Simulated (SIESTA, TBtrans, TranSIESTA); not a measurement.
# 11 atomic layers of InP(001), P-terminated, between Au(100) leads (relaxed at zero bias, lead layers held): electron transport

Aim: how much does the transmission of 11 atomic layers of InP(001), P-terminated, between Au(100) leads (relaxed at zero bias, lead layers held) hang on the level of theory, and what does each level cost? The current runs along the third cell vector; the first and last atoms are layers of the leads.

Calculated with SIESTA 5.4.2, TranSIESTA 5.4.2 and TBtrans 5.4.2; PBE, numerical atomic orbitals (DZP), PseudoDojo norm-conserving files converted to PSML; other levels are named step by step, in the first sound run; inputs show where later runs differ.

Most raw output is cut from this account.

**1. The structure**

The cell holds 37 atoms: 26 Au, 6 P and 5 In. Cell: a = 4.170 Å, b = 4.170 Å, c = 42.856 Å, α = 90.0°, β = 90.0°, γ = 90.0°. Regions: left electrode layer, 8 atoms (8 Au); scattering region, 21 atoms (10 Au, 6 P and 5 In); right electrode layer, 8 atoms (8 Au). The structure's axis is c.

**2. Relaxation with the leads held**

The cell was put together by a script, and a conductance hangs on how the channel binds, so the channel relaxes first, in a cell of fixed length. The input lists the atoms that are held; the electrode layers are among them, since they must match the electrode run.

RELAX.fdf

```
SystemLabel RELAX
NumberOfAtoms 37
NumberOfSpecies 3
%block ChemicalSpeciesLabel
  1 79 Au
  2 15 P
  3 49 In
%endblock ChemicalSpeciesLabel
LatticeConstant 1.0 Ang
%block LatticeVectors
  4.170000 0.000000 0.000000
  0.000000 4.170000 0.000000
  0.000000 0.000000 42.856047
%endblock LatticeVectors
AtomicCoordinatesFormat Ang
%block AtomicCoordinatesAndAtomicSpecies
  0.000000 0.000000 1.042500 1
  2.085000 2.085000 1.042500 1
  2.085000 0.000000 3.127500 1
  0.000000 2.085000 3.127500 1
  0.000000 0.000000 5.212500 1
  2.085000 2.085000 5.212500 1
  2.085000 0.000000 7.297500 1
  0.000000 2.085000 7.297500 1
  0.000000 0.000000 9.382500 1
  2.085000 2.085000 9.382500 1
  2.085000 0.000000 11.467500 1
  0.000000 2.085000 11.467500 1
  0.000000 0.000000 12.864953 2
  2.085000 0.000000 14.369067 3
  2.085000 2.085000 15.873181 2
  0.000000 2.085000 17.377295 3
  0.000000 0.000000 18.881410 2
  2.085000 0.000000 20.385524 3
  2.085000 2.085000 21.889638 2
  0.000000 2.085000 23.393752 3
  0.000000 0.000000 24.897866 2
  2.085000 0.000000 26.401980 3
  2.085000 2.085000 27.906094 2
  2.085000 0.000000 29.303547 1
  0.000000 2.085000 29.303547 1
  0.000000 0.000000 31.388547 1
  2.085000 2.085000 31.388547 1
  2.085000 0.000000 33.473547 1
  0.000000 2.085000 33.473547 1
  0.000000 0.000000 35.558547 1
  2.085000 2.085000 35.558547 1
  2.085000 0.000000 37.643547 1
  0.000000 2.085000 37.643547 1
  0.000000 0.000000 39.728547 1
  2.085000 2.085000 39.728547 1
  2.085000 0.000000 41.813547 1
  0.000000 2.085000 41.813547 1
%endblock AtomicCoordinatesAndAtomicSpecies
XC.Functional GGA
XC.Authors PBE
PAO.BasisSize DZP
PAO.EnergyShift 0.01 Ry
PAO.SplitNorm 0.15
Mesh.Cutoff 250 Ry
ElectronicTemperature 800 K
Spin non-polarized
MaxSCFIterations 70
SCF.MustConverge true
SCF.DM.Tolerance 0.001
SCF.H.Tolerance 0.01 eV
SCF.Mixer.Method Pulay
SCF.Mixer.Weight 0.05
SCF.Mixer.History 10
WriteMullikenPop 1
%block kgrid.MonkhorstPack
  4 0 0 0.0
  0 4 0 0.0
  0 0 1 0.0
%endblock kgrid.MonkhorstPack
Diag.ParallelOverK true
MD.TypeOfRun Broyden
MD.Steps 16
MD.MaxForceTol 0.08 eV/Ang
MD.MaxDispl 0.15 Ang
Geometry.Must.Converge false
WriteForces true
WriteMDXmol true
%block Geometry.Constraints
  atom [1 -- 8]
  atom [30 -- 37]
%endblock Geometry.Constraints
```

Run with:

```sh
$ OMP_NUM_THREADS=1 mpirun -n 4 siesta RELAX.fdf > relax.out
```

The job ended after 10 min (4 MPI ranks of Arm Neoverse V1, shared host; peak memory 1.4 GiB).

The steps of the relaxation:

| step | energy less that of the first step (eV) |
| --- | --- |
| 1 | 0.0000 |
| 2 | -0.0954 |
| 3 | -0.2935 |
| 4 | -0.4013 |
| 5 | -0.4089 |
| 6 | -0.4196 |
| 7 | -0.4310 |
| 8 | -0.4322 |

The atoms that moved most (Å):

| atom | dx | dy | dz | length |
| --- | --- | --- | --- | --- |
| Au24 | 0.000 | 0.000 | 0.249 | 0.249 |
| Au11 | 0.000 | 0.000 | -0.239 | 0.239 |
| Au26 | 0.000 | 0.000 | 0.104 | 0.104 |
| Au27 | 0.000 | 0.000 | 0.094 | 0.094 |
| Au12 | 0.000 | 0.000 | 0.091 | 0.091 |
| Au25 | 0.000 | 0.000 | -0.086 | 0.086 |
| Au10 | 0.000 | 0.000 | -0.082 | 0.082 |
| In14 | 0.000 | 0.000 | 0.079 | 0.079 |

Final coordinates:

```xyz
37
Lattice="4.1700 0.0000 0.0000 0.0000 4.1700 0.0000 0.0000 0.0000 42.8560" Properties=species:S:1:pos:R:3 pbc="T T T"
Au    0.0000    0.0000    1.0425
Au    2.0850    2.0850    1.0425
Au    2.0850    0.0000    3.1275
Au    0.0000    2.0850    3.1275
Au    0.0000    0.0000    5.2125
Au    2.0850    2.0850    5.2125
Au    2.0850    0.0000    7.2975
Au    0.0000    2.0850    7.2975
Au    0.0000    0.0000    9.3086
Au    2.0850    2.0850    9.3009
Au    2.0850    0.0000   11.2287
Au    0.0000    2.0850   11.5587
P     0.0000    0.0000   12.9003
In    2.0850    0.0000   14.4478
P     2.0850    2.0850   15.9233
In    0.0000    2.0850   17.4118
P     0.0000    0.0000   18.8977
In    2.0850    0.0000   20.3856
P     2.0850    2.0850   21.8736
In    0.0000    2.0850   23.3595
P     0.0000    0.0000   24.8483
In    2.0850    0.0000   26.3253
P     2.0850    2.0850   27.8751
Au    2.0850    0.0000   29.5530
Au    0.0000    2.0850   29.2171
Au    0.0000    0.0000   31.4925
Au    2.0850    2.0850   31.4824
Au    2.0850    0.0000   33.5132
Au    0.0000    2.0850   33.5215
Au    0.0000    0.0000   35.5585
Au    2.0850    2.0850   35.5585
Au    2.0850    0.0000   37.6435
Au    0.0000    2.0850   37.6435
Au    0.0000    0.0000   39.7285
Au    2.0850    2.0850   39.7285
Au    2.0850    0.0000   41.8135
Au    0.0000    2.0850   41.8135
```

This step gave:

- free energy: -114985.9716 eV
- Fermi energy: -2.316 eV
- orbitals: 662
- largest force component on a free atom: 0.04965 eV/Å
- geometry steps: 9

The path lists 8 of the run's 9 geometries; the energy of the last one is missing from the table. From the first geometry to the last the energy changes by -0.434 eV.

**3. The electrode**

This step: PBE, numerical atomic orbitals (DZP), PseudoDojo norm-conserving files converted to PSML; periodic bulk run (SIESTA 5.4.2).

System of this step: principal layer of the lead. It takes space group Fm-3m (No. 225, cubic). Conventional cell: a = 4.170 Å, b = 4.170 Å, c = 4.170 Å, α = 90.00°, β = 90.00°, γ = 90.00°. Au has 12 Au at 2.95 Å nearest.

The half-infinite leads enter through self-energies, which come from the Hamiltonian of one bulk principal layer. This run also gives the lead's Fermi level, to which the junction is matched.

ELEC.fdf

```
SystemLabel ELEC
NumberOfAtoms 8
NumberOfSpecies 3
%block ChemicalSpeciesLabel
  1 79 Au
  2 15 P
  3 49 In
%endblock ChemicalSpeciesLabel
LatticeConstant 1.0 Ang
%block LatticeVectors
  4.170000 0.000000 0.000000
  0.000000 4.170000 0.000000
  0.000000 0.000000 8.340000
%endblock LatticeVectors
AtomicCoordinatesFormat Ang
%block AtomicCoordinatesAndAtomicSpecies
  0.000000 0.000000 1.042500 1
  2.085000 2.085000 1.042500 1
  2.085000 0.000000 3.127500 1
  0.000000 2.085000 3.127500 1
  0.000000 0.000000 5.212500 1
  2.085000 2.085000 5.212500 1
  2.085000 0.000000 7.297500 1
  0.000000 2.085000 7.297500 1
%endblock AtomicCoordinatesAndAtomicSpecies
XC.Functional GGA
XC.Authors PBE
PAO.BasisSize DZP
PAO.EnergyShift 0.01 Ry
PAO.SplitNorm 0.15
Mesh.Cutoff 300 Ry
ElectronicTemperature 300 K
Spin non-polarized
MaxSCFIterations 200
SCF.MustConverge true
SCF.DM.Tolerance 0.0001
SCF.H.Tolerance 0.001 eV
SCF.Mixer.Method Pulay
SCF.Mixer.Weight 0.05
SCF.Mixer.History 10
WriteMullikenPop 1
%block kgrid.MonkhorstPack
  6 0 0 0.0
  0 6 0 0.0
  0 0 12 0.0
%endblock kgrid.MonkhorstPack
Diag.ParallelOverK true
TS.HS.Save true
TS.DE.Save true
```

Run with:

```sh
$ OMP_NUM_THREADS=1 mpirun -n 4 siesta ELEC.fdf > dzp.lead.out
```

Wall time 21 s (4 MPI ranks); peak memory 0.79 GiB.

This step gave:

```yaml
free_energy: -32251.8585 eV
fermi_energy: -1.556 eV
orbitals: 152
largest_coupling_past_the_next_principal_layer: 0 eV
```

SIESTA lists orbital radii in bohr. The longest on the lead's atoms, 6.13 bohr, is 3.24 Å, so two such orbitals overlap up to 6.49 Å; the nearest atoms of layers two apart are 10.63 Å apart. The projectors of the pseudopotentials let the Hamiltonian reach a little farther than the overlap.

A principal layer may touch only the next one. The stored Hamiltonian has no element past the next layer.

**4. Self-consistent junction, 0 V**

This step: PBE, numerical atomic orbitals (DZP), PseudoDojo norm-conserving files converted to PSML; open system by non-equilibrium Green functions (TranSIESTA 5.4.2).

System of this step: 11 atomic layers of InP(001), P-terminated, between Au(100) leads as built, then relaxed. The cell holds 37 atoms: 26 Au, 6 P and 5 In. Its edges and angles: a = 4.170 Å, b = 4.170 Å, c = 42.856 Å, α = 90.0°, β = 90.0°, γ = 90.0°. Regions: left electrode layer, 8 atoms (8 Au); scattering region, 21 atoms (10 Au, 6 P and 5 In); right electrode layer, 8 atoms (8 Au). The structure's axis is c.

Now the junction itself. A periodic cycle gives a start, then the density is found from Green functions with open boundaries, summed on a complex contour that starts below the deepest valence shell.

DEV.fdf

```
SystemLabel DEV
NumberOfAtoms 37
NumberOfSpecies 3
%block ChemicalSpeciesLabel
  1 79 Au
  2 15 P
  3 49 In
%endblock ChemicalSpeciesLabel
LatticeConstant 1.0 Ang
%block LatticeVectors
  4.170000 0.000000 0.000000
  0.000000 4.170000 0.000000
  0.000000 0.000000 42.856047
%endblock LatticeVectors
AtomicCoordinatesFormat Ang
%block AtomicCoordinatesAndAtomicSpecies
  0.000000 0.000000 1.042500 1
  2.085000 2.085000 1.042500 1
  2.085000 0.000000 3.127500 1
  0.000000 2.085000 3.127500 1
  0.000000 0.000000 5.212500 1
  2.085000 2.085000 5.212500 1
  2.085000 0.000000 7.297500 1
  0.000000 2.085000 7.297500 1
  -0.000000 0.000000 9.308574 1
  2.085000 2.085000 9.300930 1
  2.085000 0.000000 11.228683 1
  -0.000000 2.085000 11.558663 1
  0.000000 0.000000 12.900259 2
  2.085000 -0.000000 14.447788 3
  2.085000 2.085000 15.923316 2
  0.000000 2.085000 17.411786 3
  -0.000000 0.000000 18.897653 2
  2.085000 -0.000000 20.385568 3
  2.085000 2.085000 21.873558 2
  0.000000 2.085000 23.359545 3
  0.000000 0.000000 24.848273 2
  2.085000 0.000000 26.325259 3
  2.085000 2.085000 27.875103 2
  2.085000 -0.000000 29.552961 1
  -0.000000 2.085000 29.217089 1
  0.000000 -0.000000 31.492523 1
  2.085000 2.085000 31.482411 1
  2.085000 0.000000 33.513190 1
  0.000000 2.085000 33.521545 1
  0.000000 0.000000 35.558547 1
  2.085000 2.085000 35.558547 1
  2.085000 0.000000 37.643547 1
  0.000000 2.085000 37.643547 1
  0.000000 0.000000 39.728547 1
  2.085000 2.085000 39.728547 1
  2.085000 0.000000 41.813547 1
  0.000000 2.085000 41.813547 1
%endblock AtomicCoordinatesAndAtomicSpecies
XC.Functional GGA
XC.Authors PBE
PAO.BasisSize DZP
PAO.EnergyShift 0.01 Ry
PAO.SplitNorm 0.15
Mesh.Cutoff 300 Ry
ElectronicTemperature 300 K
Spin non-polarized
MaxSCFIterations 200
SCF.MustConverge true
SCF.DM.Tolerance 0.002
SCF.H.Tolerance 0.03 eV
TS.SCF.DM.Tolerance 0.0001
TS.SCF.H.Tolerance 2.205e-04 Ry
SCF.Mixer.Method Pulay
SCF.Mixer.Weight 0.05
SCF.Mixer.History 10
WriteMullikenPop 1
%block kgrid.MonkhorstPack
  6 0 0 0.0
  0 6 0 0.0
  0 0 2 0.0
%endblock kgrid.MonkhorstPack
%block TS.Elecs
  Left
  Right
%endblock TS.Elecs
%block TS.Elec.Left
  HS ELEC.TSHS
  DM-init bulk
  chemical-potential Left
  semi-inf-direction -A3
  electrode-position 1
  bulk true
  Eta 0.0001 eV
  Out-of-core true
  tbt.Out-of-core false
%endblock TS.Elec.Left
%block TS.Elec.Right
  HS ELEC.TSHS
  DM-init bulk
  chemical-potential Right
  semi-inf-direction +A3
  electrode-position end -1
  bulk true
  Eta 0.0001 eV
  Out-of-core true
  tbt.Out-of-core false
%endblock TS.Elec.Right
%block TS.ChemPots
  Left
  Right
%endblock TS.ChemPots
%block TS.ChemPot.Left
  mu V/2
  contour.eq
    begin
      C-Left
      T-Left
    end
%endblock TS.ChemPot.Left
%block TS.Contour.C-Left
  part circle
  from -130.0 eV + V/2 to -10 kT + V/2
  points 40
  method g-legendre
%endblock TS.Contour.C-Left
%block TS.Contour.T-Left
  part tail
  from prev to inf
  points 10
  method g-fermi
%endblock TS.Contour.T-Left
%block TS.ChemPot.Right
  mu -V/2
  contour.eq
    begin
      C-Right
      T-Right
    end
%endblock TS.ChemPot.Right
%block TS.Contour.C-Right
  part circle
  from -130.0 eV - V/2 to -10 kT - V/2
  points 40
  method g-legendre
%endblock TS.Contour.C-Right
%block TS.Contour.T-Right
  part tail
  from prev to inf
  points 10
  method g-fermi
%endblock TS.Contour.T-Right
TS.Elecs.Neglect.Principal true
TS.Contours.Eq.Pole 2.5 eV
%block TS.Contours.nEq
  neq
%endblock TS.Contours.nEq
%block TS.Contour.nEq.neq
  part line
  from -|V|/2 - 5 kT to |V|/2 + 5 kT
  delta 0.02 eV
  method mid-rule
%endblock TS.Contour.nEq.neq
Diag.ParallelOverK true
SaveElectrostaticPotential true
DM.UseSaveDM true
SolutionMethod transiesta
TS.Voltage 0 eV
TS.SCF.dQ.Converge false
TS.Contours.nEq.Eta 0.005 eV
```

Run with:

```sh
$ OMP_NUM_THREADS=1 mpirun -n 4 siesta DEV.fdf > dzp.scf0.out
```

Run time: 9.5 min. Hardware: 4 MPI ranks; peak memory 1.5 GiB.

Numbers from this step:

- orbitals: 662
- excess charge of the open region: 0.0635 e

The open region is not held to a fixed charge; it ends 0.064 electron over neutrality, which can shift levels.

**5. Transmission at zero bias**

This step: PBE, numerical atomic orbitals (DZP), PseudoDojo norm-conserving files converted to PSML; open system by non-equilibrium Green functions (TBtrans 5.4.2).

With the Hamiltonian fixed, the transmission follows on an energy grid along the real axis; no further self-consistency is needed.

TBT.fdf

```
TS.Voltage 0 eV
%block TBT.k
  12 0 0 0.0
  0 12 0 0.0
  0 0 1 0.0
%endblock TBT.k
%block TBT.Contour.line
  from -0.62 eV to 0.62 eV
  delta 0.04 eV
  method mid-rule
%endblock TBT.Contour.line
TBT.T.Bulk true
TBT.DOS.Gf true
TBT.T.Eig 0
TBT.Elecs.Eta 0.0001 eV
%include DEV.fdf
```

Run with:

```sh
$ OMP_NUM_THREADS=1 mpirun -n 4 tbtrans TBT.fdf > dzp.tbt0.out
```

Run time: 3.9 min. Hardware: 4 MPI ranks; peak memory 0.23 GiB.

Numbers from this step:

| Item | Value |
| --- | --- |
| transmission at the Fermi level | 0.02052 |
| open channels of the lead | 1.923 |
| conductance | 0.02039 G₀ |
| conductance per area | 9.08e12 S/m² |

One spin. Transmission against energy, zero at the Fermi level:

energy (eV), transmission and a bar from the least value:
```
   -0.600     0.0300 #######
   -0.560     0.0400 #############
   -0.520     0.0409 #############
   -0.480     0.0383 ############
   -0.440     0.0531 #####################
   -0.400     0.0508 ####################
   -0.360     0.0443 ################
   -0.320     0.0290 ######
   -0.280     0.0220 ##
   -0.240     0.0196 
   -0.200     0.0210 #
   -0.160     0.0214 #
   -0.120     0.0197 
   -0.080     0.0191 
   -0.040     0.0191 
    0.000     0.0205 #
    0.040     0.0215 ##
    0.080     0.0212 #
    0.120     0.0214 #
    0.160     0.0228 ##
    0.200     0.0245 ###
    0.240     0.0255 ####
    0.280     0.0288 ######
    0.320     0.0313 ########
    0.360     0.0330 #########
    0.400     0.0357 ##########
    0.440     0.0397 #############
    0.480     0.0450 ################
    0.520     0.0519 ####################
    0.560     0.0600 #########################
    0.600     0.0677 ##############################
```

At the mean Fermi level; k in fractions of b1, b2. Transmission by k, the first 40 of 74 rows:

| k1 | k2 | weight | t |
| --- | --- | --- | --- |
| -0.4167 | 0 | 0.01389 | 0.06571 |
| -0.3333 | 0 | 0.01389 | 0.04499 |
| -0.25 | 0 | 0.01389 | 0.07265 |
| -0.1667 | 0 | 0.01389 | 0.02614 |
| -0.08333 | 0 | 0.01389 | 0.1513 |
| 0 | 0 | 0.006944 | 0.729 |
| 0.5 | 0 | 0.006944 | 0.07203 |
| -0.4167 | 0.08333 | 0.01389 | 0.0106 |
| -0.3333 | 0.08333 | 0.01389 | 0.007489 |
| -0.25 | 0.08333 | 0.01389 | 0.02861 |
| -0.1667 | 0.08333 | 0.01389 | 0.01862 |
| -0.08333 | 0.08333 | 0.01389 | 0.003297 |
| 0 | 0.08333 | 0.01389 | 0.1551 |
| 0.08333 | 0.08333 | 0.01389 | 0.003297 |
| 0.1667 | 0.08333 | 0.01389 | 0.01862 |
| 0.25 | 0.08333 | 0.01389 | 0.02861 |
| 0.3333 | 0.08333 | 0.01389 | 0.007489 |
| 0.4167 | 0.08333 | 0.01389 | 0.0106 |
| 0.5 | 0.08333 | 0.01389 | 0.01316 |
| -0.4167 | 0.1667 | 0.01389 | 2.81e-4 |
| -0.3333 | 0.1667 | 0.01389 | 4.31e-4 |
| -0.25 | 0.1667 | 0.01389 | 6.91e-4 |
| -0.1667 | 0.1667 | 0.01389 | 0.001128 |
| -0.08333 | 0.1667 | 0.01389 | 0.01901 |
| 0 | 0.1667 | 0.01389 | 0.02716 |
| 0.08333 | 0.1667 | 0.01389 | 0.01901 |
| 0.1667 | 0.1667 | 0.01389 | 0.001128 |
| 0.25 | 0.1667 | 0.01389 | 6.91e-4 |
| 0.3333 | 0.1667 | 0.01389 | 4.31e-4 |
| 0.4167 | 0.1667 | 0.01389 | 2.81e-4 |
| 0.5 | 0.1667 | 0.01389 | 5.04e-5 |
| -0.4167 | 0.25 | 0.01389 | 1.38e-4 |
| -0.3333 | 0.25 | 0.01389 | 7.58e-5 |
| -0.25 | 0.25 | 0.01389 | 2.80e-5 |
| -0.1667 | 0.25 | 0.01389 | 6.27e-4 |
| -0.08333 | 0.25 | 0.01389 | 0.0383 |
| 0 | 0.25 | 0.01389 | 0.06652 |
| 0.08333 | 0.25 | 0.01389 | 0.0383 |
| 0.1667 | 0.25 | 0.01389 | 6.27e-4 |
| 0.25 | 0.25 | 0.01389 | 2.80e-5 |

Mulliken DOS an atom, one spin over height of the atomic layer and energy from the Fermi level.

Values in states/eV, 22 rows by 16 columns, each cell a mean:
```
0.13 0.11 0.10 0.11 0.06 0.03 0.03 0.02 0.03 0.03 0.06 0.11 0.10 0.11 0.13 0.14
0.13 0.11 0.10 0.10 0.06 0.03 0.03 0.02 0.03 0.03 0.06 0.10 0.10 0.11 0.12 0.14
0.13 0.11 0.10 0.10 0.06 0.03 0.02 0.02 0.02 0.03 0.05 0.10 0.10 0.11 0.13 0.15
0.15 0.12 0.11 0.10 0.05 0.03 0.02 0.02 0.02 0.03 0.05 0.10 0.11 0.12 0.16 0.19
0.15 0.13 0.14 0.10 0.05 0.03 0.02 0.02 0.02 0.03 0.05 0.09 0.13 0.13 0.14 0.17
0.15 0.16 0.22 0.10 0.05 0.03 0.02 0.01 0.02 0.03 0.05 0.10 0.21 0.15 0.13 0.15
0.14 0.16 0.22 0.10 0.05 0.03 0.02 0.01 0.02 0.02 0.05 0.09 0.22 0.16 0.13 0.15
0.13 0.15 0.21 0.09 0.05 0.02 0.02 0.01 0.02 0.02 0.05 0.09 0.21 0.16 0.15 0.14
0.13 0.14 0.18 0.08 0.05 0.02 0.02 0.01 0.02 0.02 0.05 0.09 0.19 0.15 0.13 0.13
0.13 0.14 0.17 0.08 0.05 0.02 0.02 0.01 0.02 0.02 0.05 0.08 0.15 0.13 0.12 0.14
0.16 0.15 0.19 0.08 0.05 0.02 0.02 0.01 0.02 0.02 0.05 0.08 0.18 0.15 0.13 0.17
0.15 0.14 0.17 0.08 0.05 0.02 0.02 0.01 0.02 0.02 0.05 0.08 0.18 0.14 0.13 0.16
0.14 0.12 0.14 0.07 0.05 0.02 0.02 0.01 0.02 0.02 0.05 0.07 0.14 0.12 0.13 0.16
0.14 0.14 0.16 0.07 0.06 0.02 0.02 0.01 0.04 0.03 0.16 0.15 0.61 0.34 0.20 0.17
0.15 0.16 0.20 0.08 0.06 0.02 0.02 0.01 0.03 0.03 0.10 0.11 0.39 0.24 0.17 0.15
0.14 0.14 0.16 0.07 0.05 0.02 0.02 0.01 0.02 0.02 0.05 0.07 0.17 0.14 0.14 0.14
0.13 0.14 0.16 0.06 0.05 0.02 0.02 0.01 0.02 0.02 0.05 0.07 0.17 0.16 0.15 0.19
0.13 0.15 0.19 0.07 0.06 0.02 0.02 0.01 0.02 0.02 0.06 0.09 0.20 0.22 0.26 0.18
0.14 0.16 0.21 0.07 0.06 0.02 0.02 0.01 0.02 0.03 0.07 0.10 0.22 0.25 0.30 0.14
0.14 0.17 0.23 0.07 0.06 0.02 0.02 0.01 0.02 0.02 0.06 0.07 0.23 0.17 0.14 0.14
0.15 0.18 0.23 0.07 0.06 0.02 0.02 0.01 0.02 0.02 0.06 0.07 0.23 0.17 0.14 0.13
0.15 0.16 0.21 0.07 0.06 0.02 0.02 0.01 0.02 0.02 0.06 0.07 0.23 0.17 0.14 0.13
```
Columns: height of the atomic layer (Å) from 9.30 to 33.5 (not evenly spaced); rows upwards: energy from the Fermi level (eV) from -0.6 to 0.6.

One spin. Open channels of the lead against energy, zero at the Fermi level:

energy (eV), open channels of the lead and a bar from the least value:
```
   -0.600       1.70 
   -0.560       1.70 
   -0.480       1.76 ######
   -0.440       1.78 #########
   -0.360       1.78 #########
   -0.320       1.76 ######
   -0.240       1.81 ############
   -0.200       1.81 ############
   -0.160       1.81 ############
   -0.080       1.92 ########################
   -0.040       1.92 ########################
    0.000       1.92 ########################
    0.040       1.92 ########################
    0.080       1.87 ##################
    0.160       1.92 ########################
    0.200       1.92 ########################
    0.240       1.92 ########################
    0.320       1.98 ##############################
    0.360       1.98 ##############################
    0.440       1.98 ##############################
    0.480       1.92 ########################
    0.560       1.98 ##############################
    0.600       1.98 ##############################
```

One spin; device region. The density of states, device by energy, zero at the Fermi level; read off at these points:

energy (eV), density of states, device (states/eV) and a bar from the least value:
```
   -0.600       2.25 ####
   -0.560       2.40 ######
   -0.520       2.36 ######
   -0.480       2.36 ######
   -0.440       2.28 #####
   -0.400       3.43 #################
   -0.360       2.35 #####
   -0.320       2.27 #####
   -0.280       2.01 ##
   -0.240       2.06 ##
   -0.200       2.39 ######
   -0.160       4.64 ##############################
   -0.120       1.94 #
   -0.080       1.95 #
   -0.040       2.05 ##
    0.000       2.34 #####
    0.040       2.21 ####
    0.080       1.99 ##
    0.120       1.94 #
    0.160       2.24 ####
    0.200       2.30 #####
    0.240       2.22 ####
    0.280       2.41 ######
    0.320       2.31 #####
    0.360       2.14 ###
    0.400       2.10 ###
    0.440       2.14 ###
    0.480       1.84 
    0.520       1.87 
    0.560       1.91 #
    0.600       1.94 #
```

The conductance is 0.0204 G0. By hand: With G0 = 2e²/h = 77.48 µS, G = 0.0204 × 77.48 µS = 1.58 µS, a resistance of 633 kΩ a cell. Per area that is a resistance of 0.110 Ω µm². The largest transmission lies at normal incidence, 0.73.

(Continued in part 2 of 2.)

[Logs are printed without paths, hosts, clocks, repeated set-up lines and the standing remarks that a program may print on its own settings, such as how far it seeks lower states.]

[Hosts, paths, dates, database ids (printed as entryN), source tags and the programs' standing remarks are cut or masked in the printed files.]
